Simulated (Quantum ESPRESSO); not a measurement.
# Au (Gold): phonons and their coupling to the electrons, part 2 of 3

How strong is the electron-phonon coupling in Au (Gold)?

Quantum ESPRESSO 7.5; DFT LDA, scalar-relativistic, plane waves, GBRV ultrasoft pseudopotentials.

So far. Step 2 (A probe with smearing): No gap opens on this mesh, so smearing is kept; the start stands at -2.4 GPa. Step 4 (Self-consistent run for the response): The cell stands at 0.045 GPa, close enough for phonons. The relaxed cell has a = 4.045 Å (conventional setting).

The database entry behind the starting cell differs from later determinations by our own check (0.1 to 0.3 % short, probably kX units), so it need not match the best structure at ambient conditions.

## (7) Linear response on the mesh

Linear response treats each wavevector in the unit cell, with no supercell; the 4×4×4 mesh fixes the range of the force constants to be had. The change of the potential is kept for the electron-phonon matrix elements.

ph.in

```
phonons
&inputph
   prefix = 'x'
   outdir = './tmp'
   fildyn = 'x.dyn'
   tr2_ph = 1.0d-18
   alpha_mix(1) = 0.4
   nmix_ph = 8
   ldisp = .true.
   nq1 = 4
   nq2 = 4
   nq3 = 4
   electron_phonon = 'interpolated'
   fildvscf = 'dvscf'
   el_ph_sigma = 0.005
   el_ph_nsigma = 10
/
```

Started as:

```bash
> OMP_NUM_THREADS=1 mpirun -n 4 ph.x -nk 4 -in ph.in > ph.out
```

Numbers of over 12 decimals in the logs are rounded to 6 here.

The program printed:

```text
[banners, grids, parts of the stress and lines that vanish by symmetry left out]
[banner, memory and clock lines left out]
Program PHONON v.7.5

     ./tmp/x.save/

     IMPORTANT: XC functional enforced from input :
     Exchange-correlation= PZ
                           (   1   1   0   0   0   0   0)
     Any further DFT definition will be discarded
     Please, verify this is what you really want

     G-vector sticks info

     Check: negative core charge=   -0.000001
     Reading collected, re-writing distributed wavefunctions in ./tmp/

     Dynamical matrices for ( 4, 4, 4)  uniform grid of q-points
     (   8 q-points):
       N         xq(1)         xq(2)         xq(3)
       1   0.000000000   0.000000000   0.000000000
       2   0.176776695   0.176776695  -0.176776695
[...]
Number and degeneracy of irreps per q-point
       N         xq(1)         xq(2)         xq(3)   N irreps
       1   0.000000000   0.000000000   0.000000000       1
        3
       2   0.176776695   0.176776695  -0.176776695       2
        1   2
[...]
1   2
[...]
1   2
[...]
No degeneracy
[...]
No degeneracy
       7  -0.707106781   0.000000000   0.000000000       2
        1   2
       8  -0.707106781   0.353553391   0.000000000       2
        1   2

     Saving dvscf to file. Distribute only q points, not irreducible representations.

     Calculation of q =    0.0000000   0.0000000   0.0000000

     phonons

     bravais-lattice index     =            0
     lattice parameter (alat)  =       5.4047  a.u.
     unit-cell volume          =     111.6351 (a.u.)^3
     number of atoms/cell      =            1
     number of atomic types    =            1
     kinetic-energy cut-off    =      40.0000  Ry
     charge density cut-off    =     240.0000  Ry
     convergence threshold     =      1.0E-18
     beta                      =       0.4000
     number of iterations used =            8
     Exchange-correlation= PZ
                           (   1   1   0   0   0   0   0)

     celldm(1)=    5.40470  celldm(2)=    0.00000  celldm(3)=    0.00000
     celldm(4)=    0.00000  celldm(5)=    0.00000  celldm(6)=    0.00000

     crystal axes: (cart. coord. in units of alat)
               a(1) = (  0.0000  0.7071  0.7071 )
               a(2) = (  0.7071  0.0000  0.7071 )
               a(3) = (  0.7071  0.7071  0.0000 )

     reciprocal axes: (cart. coord. in units 2 pi/alat)
               b(1) = ( -0.7071  0.7071  0.7071 )
               b(2) = (  0.7071 -0.7071  0.7071 )
               b(3) = (  0.7071  0.7071 -0.7071 )

     Atoms inside the unit cell:

     Cartesian axes

     site n.  atom      mass           positions (alat units)
        1  Au    196.9666   tau(    1) = (    0.00000    0.00000    0.00000  )

     Computing dynamical matrix for
                    q = (   0.0000000   0.0000000   0.0000000 )

     49 Sym.Ops. (with q -> -q+G )

     G cutoff =  177.5805  (   6975 G-vectors)     FFT grid: ( 27, 27, 27)
     G cutoff =  118.3870  (   3839 G-vectors)  smooth grid: ( 24, 24, 24)

     number of k points=   145  Marzari-Vanderbilt smearing, width (Ry)=  0.0200

     PseudoPot. # 1 for Au read from file:
     ./pseudo/Au.upf
     Pseudo is Ultrasoft + core correction, Zval = 11.0

     Mode symmetry, O_h (m-3m)  point group:

     Atomic displacements:
     There are    1 irreducible representations

     Representation     1      3 modes -  To be done

     Alpha used in Ewald sum =   2.5000

     Representation #   1 modes #   1   2   3

     Self-consistent Calculation
      iter #   1   av.it.:   6.6
      thresh= 1.000E-02 alpha_mix =  0.400 |ddv_scf|^2 =  1.968E-06
      iter #   2   av.it.:  10.8
      thresh= 1.403E-04 alpha_mix =  0.400 |ddv_scf|^2 =  1.494E-07
[...]
End of self-consistent calculation

     Convergence has been achieved

     Number of q in the star =    1
     List of q in the star:
[...]
Diagonalizing the dynamical matrix

     q = (    0.000000000   0.000000000   0.000000000 )

 **************************************************************************
     freq (    1) =      -0.150549 [THz] =      -5.021763 [cm-1]
     freq (    2) =      -0.150549 [THz] =      -5.021763 [cm-1]
     freq (    3) =      -0.150549 [THz] =      -5.021763 [cm-1]
 **************************************************************************

     Mode symmetry, O_h (m-3m)  point group:

     freq (   1-   3) =         -5.0  [cm-1]   --> T_1u G_15  G_4- I
     Electron-phonon interaction  ...

     [... narrower broadenings left out ...]
     Gaussian Broadening:   0.020 Ry, ngauss=   0
     DOS =  1.852226 states/spin/Ry/Unit Cell at Ef= 15.940512 eV
     lambda(    1)=  0.0000   gamma=    0.00 GHz
     lambda(    2)=  0.0000   gamma=    0.00 GHz
     lambda(    3)=  0.0000   gamma=    0.00 GHz
     [... wider broadenings left out ...]

     Number of q in the star =    1
     List of q in the star:
[...]
Calculation of q =    0.1767767   0.1767767  -0.1767767
     [... set-up and bands at k+q left out ...]

     Mode symmetry, C_3v (3m)   point group:

     Atomic displacements:
     There are    2 irreducible representations

     Representation     1      1 modes -  To be done

[...]
Message from routine init_vloc:
     Interpolation table for Vloc re-allocated

     Alpha used in Ewald sum =   2.5000

     Representation #   1 mode #   1

     Self-consistent Calculation

[...]
[... iterations left out ...]
[...]
End of self-consistent calculation

     Convergence has been achieved

     Representation #   2 modes #   2   3

[...]
[... iterations left out ...]
[...]
Convergence has been achieved

[...]
Diagonalizing the dynamical matrix

     q = (    0.176776695   0.176776695  -0.176776695 )

[...]
freq (    1) =       1.166008 [THz] =      38.893824 [cm-1]
     freq (    2) =       1.166008 [THz] =      38.893824 [cm-1]
     freq (    3) =       3.322744 [THz] =     110.834821 [cm-1]
[...]
Mode symmetry, C_3v (3m)   point group:

     freq (   1-   2) =         38.9  [cm-1]   --> E    L_3
     freq (   3-   3) =        110.8  [cm-1]   --> A_1  L_1
     Electron-phonon interaction  ...

     [... narrower broadenings left out ...]
     Gaussian Broadening:   0.020 Ry, ngauss=   0
     DOS =  1.852226 states/spin/Ry/Unit Cell at Ef= 15.940512 eV
     lambda(    1)=  0.0680   gamma=    0.16 GHz
     lambda(    2)=  0.0666   gamma=    0.16 GHz
     lambda(    3)=  0.0356   gamma=    0.70 GHz
     [... wider broadenings left out ...]

[...]
[... set-up and bands at k+q left out ...]

     Mode symmetry, D_3d (-3m)  point group:

[...]
Representation #   1 mode #   1

[...]
Convergence has been achieved

     Representation #   2 modes #   2   3

[...]
Convergence has been achieved

[...]
q = (   -0.353553391  -0.353553391   0.353553391 )

[...]
freq (    1) =       1.863079 [THz] =      62.145624 [cm-1]
     freq (    2) =       1.863079 [THz] =      62.145624 [cm-1]
     freq (    3) =       4.833959 [THz] =     161.243521 [cm-1]
[...]
Mode symmetry, D_3d (-3m)  point group:

     freq (   1-   2) =         62.1  [cm-1]   --> E_u  L_3'
     freq (   3-   3) =        161.2  [cm-1]   --> A_2u L_2'
[...]
lambda(    1)=  0.0560   gamma=    0.34 GHz
     lambda(    2)=  0.0504   gamma=    0.31 GHz
     lambda(    3)=  0.0195   gamma=    0.81 GHz
[...]
Mode symmetry, C_4v (4mm)  point group:

[...]
Convergence has been achieved

     Representation #   2 modes #   2   3

[...]
Convergence has been achieved

[...]
q = (    0.353553391   0.000000000   0.000000000 )

[...]
freq (    1) =       1.733613 [THz] =      57.827120 [cm-1]
     freq (    2) =       1.733613 [THz] =      57.827120 [cm-1]
     freq (    3) =       3.459860 [THz] =     115.408498 [cm-1]
[...]
Mode symmetry, C_4v (4mm)  point group:

     freq (   1-   2) =         57.8  [cm-1]   --> E    G_5 D_5
     freq (   3-   3) =        115.4  [cm-1]   --> A_1  G_1 D_1
[...]
lambda(    1)=  0.0567   gamma=    0.30 GHz
     lambda(    2)=  0.0564   gamma=    0.30 GHz
     lambda(    3)=  0.0415   gamma=    0.88 GHz
[...]
Mode symmetry, C_s (m)     point group:

[...]
Convergence has been achieved

[...]
Convergence has been achieved

[...]
Convergence has been achieved

[...]
q = (   -0.176776695  -0.530330086   0.530330086 )

[...]
freq (    1) =       2.198370 [THz] =      73.329734 [cm-1]
     freq (    2) =       2.767807 [THz] =      92.324098 [cm-1]
     freq (    3) =       4.348994 [THz] =     145.066820 [cm-1]
[...]
Mode symmetry, C_s (m)     point group:

     freq (   1-   1) =         73.3  [cm-1]   --> A''
     freq (   2-   2) =         92.3  [cm-1]   --> A'
     freq (   3-   3) =        145.1  [cm-1]   --> A'
[...]
lambda(    1)=  0.1131   gamma=    0.97 GHz
     lambda(    2)=  0.0778   gamma=    1.05 GHz
     lambda(    3)=  0.0187   gamma=    0.63 GHz
[...]
Mode symmetry, C_2v (mm2)  point group:

[...]
Convergence has been achieved

[...]
Convergence has been achieved

[...]
Convergence has been achieved

[...]
q = (    0.000000000  -0.353553391   0.353553391 )

[...]
freq (    1) =       1.727620 [THz] =      57.627188 [cm-1]
     freq (    2) =       2.763127 [THz] =      92.167998 [cm-1]
     freq (    3) =       4.061264 [THz] =     135.469199 [cm-1]
[...]
Mode symmetry, C_2v (mm2)  point group:

     freq (   1-   1) =         57.6  [cm-1]   --> B_1  D_3  S_3
     freq (   2-   2) =         92.2  [cm-1]   --> B_2  D_4  S_4
     freq (   3-   3) =        135.5  [cm-1]   --> A_1  D_1  S_1
[...]
lambda(    1)=  0.0532   gamma=    0.28 GHz
     lambda(    2)=  0.0693   gamma=    0.94 GHz
     lambda(    3)=  0.0395   gamma=    1.15 GHz
[...]
Calculation of q =   -0.7071068   0.0000000   0.0000000
     [... set-up and bands at k+q left out ...]

     Mode symmetry, D_4h(4/mmm) point group:

     Atomic displacements:
     There are    2 irreducible representations

[...]
Alpha used in Ewald sum =   2.5000

     Representation #   1 mode #   1

[...]
Convergence has been achieved

     Representation #   2 modes #   2   3

[...]
Convergence has been achieved

[...]
Diagonalizing the dynamical matrix

     q = (   -0.707106781   0.000000000   0.000000000 )

[...]
freq (    1) =       2.666738 [THz] =      88.952809 [cm-1]
     freq (    2) =       2.666738 [THz] =      88.952809 [cm-1]
     freq (    3) =       4.699667 [THz] =     156.764013 [cm-1]
[...]
Mode symmetry, D_4h(4/mmm) point group:

     freq (   1-   2) =         89.0  [cm-1]   --> E_u  X_5' M_5'
     freq (   3-   3) =        156.8  [cm-1]   --> A_2u X_4' M_4'
     Electron-phonon interaction  ...

     [... narrower broadenings left out ...]
     Gaussian Broadening:   0.020 Ry, ngauss=   0
     DOS =  1.852226 states/spin/Ry/Unit Cell at Ef= 15.940512 eV
     lambda(    1)=  0.0734   gamma=    0.92 GHz
     lambda(    2)=  0.0863   gamma=    1.09 GHz
     lambda(    3)=  0.0273   gamma=    1.07 GHz
     [... wider broadenings left out ...]

[...]
Calculation of q =   -0.7071068   0.3535534   0.0000000
     [... set-up and bands at k+q left out ...]

     Mode symmetry, D_2d (-42m) point group:

     Atomic displacements:
     There are    2 irreducible representations

     Representation     1      1 modes -  To be done

     Representation     2      2 modes -  To be done

     Alpha used in Ewald sum =   2.5000

     Representation #   1 mode #   1

     Self-consistent Calculation

[...]
[... iterations left out ...]
[...]
End of self-consistent calculation

     Convergence has been achieved

     Representation #   2 modes #   2   3

     Self-consistent Calculation

      iter #   1   av.it.:   7.3
      thresh= 1.000E-02 alpha_mix =  0.400 |ddv_scf|^2 =  7.119E-05

      [... iterations left out ...]
      iter #  10   av.it.:  10.8
      thresh= 3.495E-10 alpha_mix =  0.400 |ddv_scf|^2 =  4.345E-20

     End of self-consistent calculation

     Convergence has been achieved

     Number of q in the star =    6
     List of q in the star:
[...]
Diagonalizing the dynamical matrix

     q = (   -0.707106781   0.353553391   0.000000000 )

 **************************************************************************
     freq (    1) =       2.664101 [THz] =      88.864829 [cm-1]
     freq (    2) =       3.729679 [THz] =     124.408695 [cm-1]
     freq (    3) =       3.729679 [THz] =     124.408695 [cm-1]
 **************************************************************************

     Mode symmetry, D_2d (-42m) point group:

     freq (   1-   1) =         88.9  [cm-1]   --> B_2  X_3  W_2
     freq (   2-   3) =        124.4  [cm-1]   --> E    X_5  W_3
     Electron-phonon interaction  ...

     [... narrower broadenings left out ...]
     Gaussian Broadening:   0.020 Ry, ngauss=   0
     DOS =  1.852226 states/spin/Ry/Unit Cell at Ef= 15.940512 eV
     lambda(    1)=  0.1009   gamma=    1.27 GHz
     lambda(    2)=  0.0424   gamma=    1.04 GHz
     lambda(    3)=  0.0436   gamma=    1.07 GHz
     [... wider broadenings left out ...]

     Number of q in the star =    6
     List of q in the star:
[...]
5   0.353553391  -0.000000000  -0.707106781
          6  -0.353553391   0.000000000   0.707106781


[key lines of the parts left out:]
the Fermi energy is    15.9053 ev
```

Run time: 22 min. Hardware: 4 MPI ranks of Arm Neoverse V1, shared host.

Numbers from this step:

```
largest acoustic frequency at the zone centre before the sum rule  : -5.02 cm⁻¹
lowest mode on the q mesh (acoustic ones at the zone centre apart) : 38.89 cm⁻¹
```

Frequencies (cm⁻¹) at each irreducible wavevector; negative means imaginary. Frequencies by wavevector:

```csv
q (fractions),star,mode 1,mode 2,mode 3
0 0 0,1,-5.02,-5.02,-5.02
0 0 0.25,8,38.89,38.89,110.8
0 0 -0.5,4,62.15,62.15,161.2
0 0.25 0.25,6,57.83,57.83,115.4
0 0.25 -0.5,24,73.33,92.32,145.1
0 0.25 -0.25,12,57.63,92.17,135.5
0 -0.5 -0.5,3,88.95,88.95,156.8
0.25 -0.5 -0.25,6,88.86,124.4,124.4
```

Couplings of single modes at a Gaussian broadening of 0.02 Ry, as ph.x prints them; it sets λ to zero for modes under 20 cm⁻¹. Mode couplings:

```csv
q (fractions),mode,frequency (cm⁻¹),λ,linewidth γ (GHz)
0 0 0.25,1,38.89,0.068,0.16
0 0 0.25,2,38.89,0.0666,0.16
0 0 0.25,3,110.8,0.0356,0.7
0 0 -0.5,1,62.15,0.056,0.34
0 0 -0.5,2,62.15,0.0504,0.31
0 0 -0.5,3,161.2,0.0195,0.81
0 0.25 0.25,1,57.83,0.0567,0.3
0 0.25 0.25,2,57.83,0.0564,0.3
0 0.25 0.25,3,115.4,0.0415,0.88
0 0.25 -0.5,1,73.33,0.1131,0.97
0 0.25 -0.5,2,92.32,0.0778,1.05
0 0.25 -0.5,3,145.1,0.0187,0.63
0 0.25 -0.25,1,57.63,0.0532,0.28
0 0.25 -0.25,2,92.17,0.0693,0.94
0 0.25 -0.25,3,135.5,0.0395,1.15
0 -0.5 -0.5,1,88.95,0.0734,0.92
0 -0.5 -0.5,2,88.95,0.0863,1.09
0 -0.5 -0.5,3,156.8,0.0273,1.07
0.25 -0.5 -0.25,1,88.86,0.1009,1.27
0.25 -0.5 -0.25,2,124.4,0.0424,1.04
0.25 -0.5 -0.25,3,124.4,0.0436,1.07
```

The acoustic modes at Γ come out as far as 5.0 cm⁻¹ from zero, where they should vanish, a small numerical error.

## (8) Force constants in real space

The dynamical matrices of the mesh are Fourier-transformed to force constants in real space.

q2r.in

```
&input
   fildyn = 'x.dyn'
   zasr = 'crystal'
   flfrc = 'x.fc'
   la2F = .true.
/
```

Started as:

```bash
> q2r.x < q2r.in > q2r.out
```

The program printed:

```text
[banners, grids, parts of the stress and lines that vanish by symmetry left out]
[banner, memory and clock lines left out]
Program Q2R v.7.5

  reading grid info from file x.dyn0

  reading force constants from file x.dyn1
  Dielectric Tensor not found
  nqs=            1
 q=   0.00000000  0.00000000  0.00000000
  reading force constants from file x.dyn2
  nqs=            8
 q=   0.17677670  0.17677670 -0.17677670
[...]
reading force constants from file x.dyn7
  nqs=            3
[...]
reading force constants from file x.dyn8
  nqs=            6
[...]
q=   0.35355339 -0.00000000 -0.70710678
 q=  -0.35355339  0.00000000  0.70710678

      q-space grid ok, #points =   64

      fft-check success (sum of imaginary terms < 10^-12)

   Preparing gamma for a2F

 Broadening =      0.005
      q-space grid ok, #points =   64

      fft-check success (sum of imaginary terms < 10^-12)

 Broadening =      0.010
[...]
Broadening =      0.045
      q-space grid ok, #points =   64

      fft-check success (sum of imaginary terms < 10^-12)

 Broadening =      0.050
      q-space grid ok, #points =   64

      fft-check success (sum of imaginary terms < 10^-12)
```

Run time: 0.48 s. Hardware: 1 thread.

## (9) Dispersion

From the force constants any wavevector is cheap; points of the mesh come back as solved, but for the sum rule and, in polar crystals, the LO-TO term at Γ; the rest is interpolation.

matdyn.in

```
&input
   asr = 'crystal'
   flfrc = 'x.fc'
   flfrq = 'x.freq'
   flvec = 'x.modes'
   q_in_band_form = .true.
   q_in_cryst_coord = .true.
/
8
  0.0000000   0.0000000   0.0000000  12  ! GAMMA
  0.5000000  -0.0000000   0.5000000  12  ! X
  0.6250000   0.2500000   0.6250000   1  ! U
  0.3750000   0.3750000   0.7500000  12  ! K
  0.0000000   0.0000000   0.0000000  12  ! GAMMA
  0.5000000   0.5000000   0.5000000  12  ! L
  0.5000000   0.2500000   0.7500000  12  ! W
  0.5000000  -0.0000000   0.5000000   1  ! X
```

Started as:

```bash
> matdyn.x -in matdyn.in > matdyn.out
```

The program printed:

```text
[banner, memory and clock lines left out]
Program MATDYN v.7.5

 mass for atomic type   1 not given; uses mass from file x.fc
 Norm of the difference between old and new effective charges:    0.000000

 Norm of the difference between old and new force-constants:   8.13956e-05

     Message from routine matdyn:
     Z* not found in file x.fc, TO-LO splitting at q=0 will be absent!
     Message from routine matdyn:
     Z* not found in file x.fc, TO-LO splitting at q=0 will be absent!

Note: The following floating-point exceptions are signalling: IEEE_UNDERFLOW_FLAG
```

Run time: 0.46 s. Hardware: 1 thread.

Read from the output:

- lowest frequency on the path: 0 cm⁻¹
- mean frequency: 93.8 cm⁻¹
- Debye temperature (second moment): 186 K
- logarithmic mean frequency: 86.3 cm⁻¹

Matdyn.x, sum rule crystal. Phonon branches along the path, in cm⁻¹:

```csv
point,branch 1,branch 2,branch 3
Γ,0,0,0
halfway,58,58,115
X,89,89,157
halfway,86,96,152
U,79,114,138
jump to K,79,114,138
halfway,44,66,122
Γ,0,0,0
halfway,39,39,111
L,62,62,161
halfway,70,95,147
W,89,124,124
halfway,89,100,148
X,89,89,157
```

The phonon branches as a text plot (rows in cm⁻¹):

```
    158 |           ***                         *****           *
    151 |          *   **                            *        **
    144 |         *                            *      *      *
    138 |        *       *   **               *        *    *
    131 |       *         ***  *                        ** *
    124 |                 **    *            *            *
    118 |      *            *                           ** *
    111 |                *       *          *          *    *
    104 |               *    *                               *
     97 |     *        *                   *          *       *
     91 |           ***       *   *                       *******
     84 |    *     *   **                            *  **
     77 |         *      ***   *          *            *
     71 |        *          *      *                ***
     64 |   *   *            *  *                ****
     57 |      *              *          *     **
     50 |     *                * *  *         *
     44 |  *                    * *          *
     37 |    *                   *      *   *
     30 |   *                     **       *
     24 | *                        * **   *
     17 |  *                        *    *
     10 | *                          ** *
      3 |*                             *
         Γ           X  U|K            Γ         L        W     X
```

Lowest modes at the softest wavevector of the mesh; phase exp(i q.(R + tau)). Modes at q = (0.000, 0.250, 0.000):

```csv
mode,frequency (cm⁻¹)
1,38.9
2,38.9
3,110.8
```

Displacements in mode 1 (38.9 cm⁻¹), the largest set to 1, in the home cell:
```
Au1 -0.94  0.06  1.00
```

Displacements in mode 3 (110.8 cm⁻¹), the largest set to 1, in the home cell:
```
Au1  1.00 -1.00  1.00
```

Force constants by pair (phonopy on the run's constants); pairs near half the supercell's span include their periodic images. Pair force constants, by row:

```csv
atom,neighbour,distance (Å),third of the trace (eV/Å²),along the pair's line (eV/Å²)
Au1,itself,0,7.29,–
Au1,Au,2.86,-0.5909,-2.464
Au1,Au,4.045,-0.0628,-0.2764
Au1,Au,4.954,-0.0102,-0.0313
Au1,Au,5.72,0.0668,0.1969
Au1,Au,6.395,0.0017,0.0014
Au1,Au,7.006,-0.0182,-0.0182
```

(Continued in part 3 of 3.)

[Host names and launcher messages were left out of these logs when they were recorded.]

[Logs are printed without paths, hosts, clocks, repeated set-up lines and the standing remarks that a program may print on its own settings, such as how far it seeks lower states.]

[Hosts, paths, dates, database ids (printed as entryN), source tags and the programs' standing remarks are cut or masked in the printed files.]
